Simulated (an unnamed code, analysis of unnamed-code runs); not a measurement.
Entries from a set of simulations; values are calculated unless marked as measured.

### Si (Fd-3m):Te_Si (0), core-level shifts

The cell holds 64 atoms: 63 Si and 1 Te. Cell: a = 10.940 Å, b = 10.940 Å, c = 10.940 Å, α = 90.0°, β = 90.0°, γ = 90.0°. It derives from Si (space group Fd-3m). Nearest the centre at fractional (0.500, 0.500, 0.500): Te57 at 0.01 Å, Si61 at 2.71 Å, Si38 at 2.72 Å, Si16 at 2.72 Å, Si23 at 2.72 Å, Si58 at 3.91 Å, Si59 at 3.91 Å, Si60 at 3.91 Å.

| Property | Result |
| --- | --- |
| method | plane-wave PAW DFT, PBE; core-level binding energies by total-energy differences with a full core hole, atom by atom |
| program | unnamed code |
| settings | cutoff 420 eV, 1×1×1 k-mesh, smearing width 0.01 eV, host energy dense -635.809 eV/atom, host miss at planned k 0.103725 eV/atom, planned k 1x1x1 Gamma-centred, labelled Si_a: 0, Te_b: 56, Si_c: 60, Si_d: 57, Si_e: 30, Si_f: 48, cell from the host's, relaxed in a run of its own |
| cost | 1 run, 2.2 min in all on 4 threads of Arm Neoverse V2, shared host (the runs of this entry) |
| notes | One k-point samples the zone, so gaps and level spacings can miss the band edges. What this leaves open: sampling at the zone centre alone can move energies of charged and open-shell states by tenths of an eV or more in cells of this size; PBE makes the gap too small and tends to spread out bound carriers; spin–orbit coupling, which can matter with heavy atoms, is left out. |
| shift of Si 2p on Si58, 3.9 Å from the centre | +0.09 eV |
| shift of Si 2p on Si31, 4.5 Å from the centre | +0.09 eV |
| shift of Si 2p on Si61, 2.7 Å from the centre | +0.08 eV |
| shift of Si 2p on Si49, 5.5 Å from the centre | +0.04 eV |

The largest shift is +0.09 eV, on Si58: under the 0.1 to 0.2 eV that photoemission resolves. Total-energy differences hold the final-state screening. The far atom is only some ångströms off, so it stands for the bulk roughly; holes see their images.

[Hosts, paths, dates, database ids (printed as entryN), source tags and the programs' standing remarks are cut or masked in the printed files.]
